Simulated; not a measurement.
# How the conductance of Ti/MgO/Al changes with thickness, part 6 of 6

How fast does the current through Ti/MgO/Al fall with each added layer? The lower electrode is Ti hcp(0001), the upper one Al fcc(111); the barrier is MgO rock salt(111) (O and Mg faces). In the first transport cell, after relaxation, the nearest pair of electrode and barrier is Ti–O at 1.83 Å, along the normal, at the lower face and Al–Mg at 2.95 Å, at a slant, at the upper one. All share a net of side 2.93 Å, which strains the lower electrode by +0.0 %, the upper one by +2.6 % and the barrier by -2.5 %, against typed lattice constants near PBE's. The first steps treat the bulk electrodes alone.

PBE DFT, plane waves, PAW files (the session's first sound run).

So far. Step 12 (Conductance on a fine mesh, atomic planes in the …): G = 2.4e7 S/m² (1/G = 41719 Ω µm²), 0.18 times the step before of this kind. Apart from band edges and resonances, the largest error estimate is 65 %, from the leads' potential steps. For edges and narrow resonances that could lie between the energies solved the program puts 27334 %, while dropping every other energy moves G by 3.9 %.

## Step 15: A repeat with changed settings, 25 atoms

This step: PBE DFT, plane waves, PAW files; ballistic transmission by layer matching between semi-infinite leads; changed: output.transmission.e_range = [-80, 80], output.transmission.de = 5.

System of this step: Ti/MgO/Al. The cell holds 25 atoms: 11 Ti, 3 O, 3 Mg and 8 Al. Cell: a = 2.930 Å, b = 2.930 Å, c = 63.651 Å, α = 90.0°, β = 90.0°, γ = 120.0°. Regions: left electrode, 11 atoms (11 Ti); barrier, 6 atoms (3 O and 3 Mg); right electrode, 8 atoms (8 Al). Vacuum lies along c.

This run repeats an earlier one, its twin (the spectrum run, 6 atomic planes between the electrodes), with two settings changed (output.transmission.e_range, output.transmission.de; files written aside). The setting was drawn as a possible misstep, on purpose. Where the input is shown as a difference, that is against the step before, not the twin.

input.yaml reads:

```yaml
crystal:
  lattice:
    - [2.93, 0.0, 0.0]
    - [-1.465, 2.5374544331, 0.0]
    - [0.0, 0.0, 63.6505917987]
  atoms:
    - { symbol: Ti, position: [0.0, 0.0, 0.1099754111] }
    - { symbol: Ti, position: [0.33333333, 0.66666667, 0.1466356917] }
    - { symbol: Ti, position: [0.0, 0.0, 0.1832959723] }
    - { symbol: Ti, position: [0.33333333, 0.66666667, 0.2199562529] }
    - { symbol: Ti, position: [0.0, 0.0, 0.2566165335] }
    - { symbol: Ti, position: [0.33333333, 0.66666667, 0.293276814] }
    - { symbol: Ti, position: [0.0, 0.0, 0.3299370946] }
    - { symbol: Ti, position: [0.33333333, 0.66666667, 0.3665973752] }
    - { symbol: Ti, position: [0.0, 0.0, 0.4032576558] }
    - { symbol: Ti, position: [0.33333333, 0.66666667, 0.4399179364] }
    - { symbol: Ti, position: [0.0, 0.0, 0.4767356897] }
    - { symbol: O, position: [0.0, 0.0, 0.5055604616] }
    - { symbol: Mg, position: [0.33333333, 0.66666667, 0.5228733067] }
    - { symbol: O, position: [0.66666667, 0.33333333, 0.5432299548] }
    - { symbol: Mg, position: [0.0, 0.0, 0.5618760916] }
    - { symbol: O, position: [0.33333333, 0.66666667, 0.5821337345] }
    - { symbol: Mg, position: [0.66666667, 0.33333333, 0.6011774784] }
    - { symbol: Al, position: [0.0, 0.0, 0.6391818493] }
    - { symbol: Al, position: [0.33333333, 0.66666667, 0.6747399857] }
    - { symbol: Al, position: [0.66666667, 0.33333333, 0.7106207529] }
    - { symbol: Al, position: [0.0, 0.0, 0.7465015201] }
    - { symbol: Al, position: [0.33333333, 0.66666667, 0.7823822873] }
    - { symbol: Al, position: [0.66666667, 0.33333333, 0.8182630545] }
    - { symbol: Al, position: [0.0, 0.0, 0.8541438217] }
    - { symbol: Al, position: [0.33333333, 0.66666667, 0.8900245889] }
kpoints:
  mp_grid: { grid: [12, 12, 1] }
scf:
  occupations: { method: fermi_dirac, width: 0.1 }
  max_iter: 150
hamiltonian:
  xc: pbe
output:
  transmission:
    kmesh: [18, 18]
    e_range: [-80, 80]
    de: 5
    leads: [[4, 6], [21, 22]]
  dos: { projected: true, e_range: [-6, 5], de: 0.05 }
  write_potential: true
  write_density: true
  volumetric_format: npy
```

On the command line:

```bash
$ dft run input.yaml --threads 4 --pin off --max-ram 12288MiB --backend cpu --events-out ev --progress --plain --runs-dir out
```

Numbers of over 12 decimals in the logs are rounded to 6 here.

Output:

```text
Error: inconsistent input (output.transmission.e_range, basis.ecutwfc): energies over 52 eV from the Fermi level are not served at this cutoff: ask for nearer ones, or raise it
```

Wall time 0.06 s (4 threads of Intel Xeon Platinum 8488C (Sapphire Rapids), shared host); peak memory 0.095 GiB.

The program refused the input before any cycle.

The program's message: “Error: inconsistent input (output.transmission.e_range, basis.ecutwfc): energies over 52 eV from the Fermi level are not served at this cutoff: ask for nearer ones, or raise it”

The change that led to it: output.transmission.e_range = [-80, 80] and output.transmission.de = 5.

## Step 16: The same cell, other settings, 23 atoms

This step: PBE DFT, plane waves, PAW files; ballistic transmission by layer matching between semi-infinite leads; changed: accuracy = "low", kpoints.mp_grid.shift = [0.5, 0.5, 0.0].

System of this step: Ti/MgO/Al. The cell holds 23 atoms: 11 Ti, 2 O, 2 Mg and 8 Al. Cell: a = 2.930 Å, b = 2.930 Å, c = 61.174 Å, α = 90.0°, β = 90.0°, γ = 120.0°. Regions: left electrode, 11 atoms (11 Ti); barrier, 4 atoms (2 O and 2 Mg); right electrode, 8 atoms (8 Al). Vacuum lies along c.

This run repeats an earlier one, its twin (the conductance run, 4 atomic planes between the electrodes), with two settings changed (kpoints.mp_grid.shift, accuracy; files written aside). It is meant to test whether the SCF mesh is converged and how the run responds. Where the input is shown as a difference, that is against the step before, not the twin.

input.yaml reads:

```yaml
crystal:
  lattice:
    - [2.93, 0.0, 0.0]
    - [-1.465, 2.5374544331, 0.0]
    - [0.0, 0.0, 61.1743432001]
  atoms:
    - { symbol: Ti, position: [0.0, 0.0, 0.1144270561] }
    - { symbol: Ti, position: [0.33333333, 0.66666667, 0.1525712916] }
    - { symbol: Ti, position: [0.0, 0.0, 0.1907155271] }
    - { symbol: Ti, position: [0.33333333, 0.66666667, 0.2288597626] }
    - { symbol: Ti, position: [0.0, 0.0, 0.2670039982] }
    - { symbol: Ti, position: [0.33333333, 0.66666667, 0.3051482337] }
    - { symbol: Ti, position: [0.0, 0.0, 0.3432924692] }
    - { symbol: Ti, position: [0.33333333, 0.66666667, 0.3814367047] }
    - { symbol: Ti, position: [0.0, 0.0, 0.4195809403] }
    - { symbol: Ti, position: [0.33333333, 0.66666667, 0.4577251758] }
    - { symbol: Ti, position: [0.0, 0.0, 0.4960332583] }
    - { symbol: O, position: [0.0, 0.0, 0.5260248151] }
    - { symbol: Mg, position: [0.33333333, 0.66666667, 0.544038459] }
    - { symbol: O, position: [0.66666667, 0.33333333, 0.5652191147] }
    - { symbol: Mg, position: [0.0, 0.0, 0.5850337218] }
    - { symbol: Al, position: [0.33333333, 0.66666667, 0.6245764544] }
    - { symbol: Al, position: [0.66666667, 0.33333333, 0.6615739326] }
    - { symbol: Al, position: [0.0, 0.0, 0.6989071011] }
    - { symbol: Al, position: [0.33333333, 0.66666667, 0.7362402697] }
    - { symbol: Al, position: [0.66666667, 0.33333333, 0.7735734382] }
    - { symbol: Al, position: [0.0, 0.0, 0.8109066068] }
    - { symbol: Al, position: [0.33333333, 0.66666667, 0.8482397754] }
    - { symbol: Al, position: [0.66666667, 0.33333333, 0.8855729439] }
kpoints:
  mp_grid: { grid: [12, 12, 1], shift: [0.5, 0.5, 0.0] }
scf:
  occupations: { method: fermi_dirac, width: 0.1 }
  max_iter: 150
hamiltonian:
  xc: pbe
output:
  transmission:
    kmesh: [36, 36]
    e_range: [-0.26, 0.27]
    de: 0.0375
    leads: [[4, 6], [19, 20]]
accuracy: low
```

Output:

```text
Warning: crystal.symmetry: narrowed to the stabiliser of the k-point mesh — unitary ops 6 → 2; excluded 4 operations that carry a point of the 12×12×1 mesh (shift [0.5, 0.5, 0]) off the mesh (the run samples exactly the mesh kpoints.mp_grid names, as under crystal.symmetry.detect: false, and its converged state has the mesh's symmetry, not the crystal's; ε∞, the Born charges and the force constants of a linear response (`dielectric:` by the response, `phonons.method: dfpt`) are averaged over those of the crystal's operations that the state keeps within a tolerance, where `mesh_tensors`, `unaveraged_element` or `gamma_mean_max_change_ev_ang2` stands beside them; [rest of the remark cut]
[...]
Crystal: 23 atoms, lattice volume = 454.815 Å³
Basis set: ecut = 420 eV, 8773 PW (Γ)
Bands: 117, of which v1, the nominal top of the filled ones, is band 94 counted from 1 (93 counted from 0)
Symmetry: 2 space group operations
k-points: 42 of 144 (time reversal used)
[...]
SCF iter   1: F=—  HF=-36782.925589 eV  |F-HF|=—  |Δ(HF+E_count)|=         —  Δρ=1.95e-2  dr2=3.21e2  ethr=1.77e-3  ⟨swp⟩=9.9  Hψ=22278  notcnv=0
[...]
SCF iter   9: F=-36782.283125 eV  HF=-36782.283125 eV  |F-HF|=1.39e-8  |Δ(HF+E_count)|=   1.22e-8  Δρ=1.89e-6  dr2=3.74e-8  ethr=5.32e-11  ⟨swp⟩=19.9  Hψ=15404  notcnv=0
SCF 1 converged in 9 iterations: F = -36782.283125 eV  dr2 = 3.74e-8
[...]
transmission: 1441 of 14406 steps passed
transmission: 2885 of 14406 steps passed
[...]
transmission: 14406 of 14406 steps passed
SCF converged after 9 iterations
Free energy (F): -36782.283125 eV
[...]
Internal energy: -36781.676530 eV  (E = F + TS)
E sigma→0 (E₀):  -36781.979828 eV
Entropy (-TS):   -0.606595 eV (-26.374 meV/atom)
Fermi energy:    8.043187 eV
[...]
--- Band table (eV; the first three rows and the last of 42) ---
  k-point 0: bands = [... 90 lower, 8.5047, 8.5680, 8.5718, 8.5952, 8.6363, 8.6880, 8.7072, 8.7299, ... 19 higher]
  k-point 1: bands = [... 90 lower, 8.1779, 8.2198, 8.3098, 8.3694, 8.4340, 8.5692, 8.6512, 8.7404, ... 19 higher]
  k-point 2: bands = [... 90 lower, 7.8449, 8.0127, 8.1972, 8.3434, 8.4217, 8.4438, 8.5181, 8.6272, ... 19 higher]
  k-point 41: bands = [... 90 lower, 7.2262, 7.2717, 7.2959, 7.3669, 7.5078, 8.0909, 8.2767, 8.6387, ... 19 higher]
--- Transmission ---
  basis      : 61 plane waves across, 42 finite elements along
  points     : 343, standing for a mesh of 36 x 36
[...]
filled         : 36.3 meV under the level at which it is neutral
    channels       : 6.666667e-1 a spin
[...]
slowest decay  : 0.0270 /Å at (0.2222, 0.2222)
[...]
filled         : 29.6 meV under the level at which it is neutral
    channels       : 1.324846e0 a spin
[...]
slowest decay  : 0.0234 /Å at (0.3611, 0.3333)
  junction   : crystal 0 to crystal 1, 19.14 to 45.48 Å
    transmission   : 9.696214e-3 a spin
[...]
resistance     : 1.0062e-1 Ω µm² beyond half of each lead's own
```

Run time: 5.2 min. Hardware: 4 threads; peak memory 2.5 GiB.

This number moved little. The conductance is 9.8e12 S/m² against 9.9e12 S/m² in the twin: no change within 1 %, at 2.7 times the CPU time.

The two runs compared:

| quantity | this run | sound run | difference |
| --- | --- | --- | --- |
| free energy (eV) | -36782.28 | -36782.34 | 0.0539 |
| Fermi energy (eV) | 8.0432 | 8.0588 | -0.0156 |
| transmission at the Fermi level (a spin, zone mean) | 0.0096962 | 0.0097284 | -3.2e-5 |
| channels of the upper lead | 1.3248 | 1.3526 | -0.0278 |
| potential step in the lower lead (meV) | 13.9 | 14.2 | -0.300 |
| ballistic conductance of the lower lead (S/m²) | 6.806e14 | 6.811e14 | -4.7e11 |
| potential step in the upper lead (meV) | 4.1 | 8.3 | -4.20 |
| ballistic conductance of the upper lead (S/m²) | 1.384e15 | 1.405e15 | -2.1e13 |
| junction conductance (S/m²) | 9.832e12 | 9.921e12 | -9.0e10 |
| resistance-area product beyond the leads (Ω um²) | 0.10062 | 0.099703 | 9.2e-4 |

The two runs differ clearly in the potential step in the upper lead: 4.1 meV against 8.3 meV.

## Step 17: Results

| Item | Value |
| --- | --- |
| 1/G at 7.86 Å gap | 0.101 Ω um² |
| 1/G at 25.2 Å gap | 41719 Ω um² |
| decay constant β | 0.74 Å⁻¹ |

What this shows: A fit of ln G against d gives β = 0.74 Å⁻¹, and step by step the slopes are 0.84, 0.79, 0.75, 0.71, 0.70 and 0.68 Å⁻¹. They differ by more than a fifth, so the fit is an average; how much of this is a real bend and how much error of the runs wasn't traced. At the Fermi level the layers of the barrier in the wide-window run (6 planes) hold from 0.0016 to 0.057 states an eV and atom. For band edges and narrow resonances between the energies solved the program's estimate reaches 27334 %, so such features can't be ruled out. The program's largest other error estimate on these conductances is 84 %, from the leads' potential steps, in the run that gave 4.3e9 S/m². In 4 of these 7 runs a lead's potential steps by more than 25 meV, which the program flags as too much. No spin-orbit coupling, phonons, disorder or image charges enter; the interfaces are ordered, one cell wide and lattice-matched by strain. Semilocal gaps are too small, which can bring a band edge of the barrier nearer to the Fermi level than it is.

[Logs are printed without paths, hosts, clocks, repeated set-up lines and the standing remarks that a program may print on its own settings, such as how far it seeks lower states.]

[Hosts, paths, dates, database ids (printed as entryN), source tags and the programs' standing remarks are cut or masked in the printed files.]
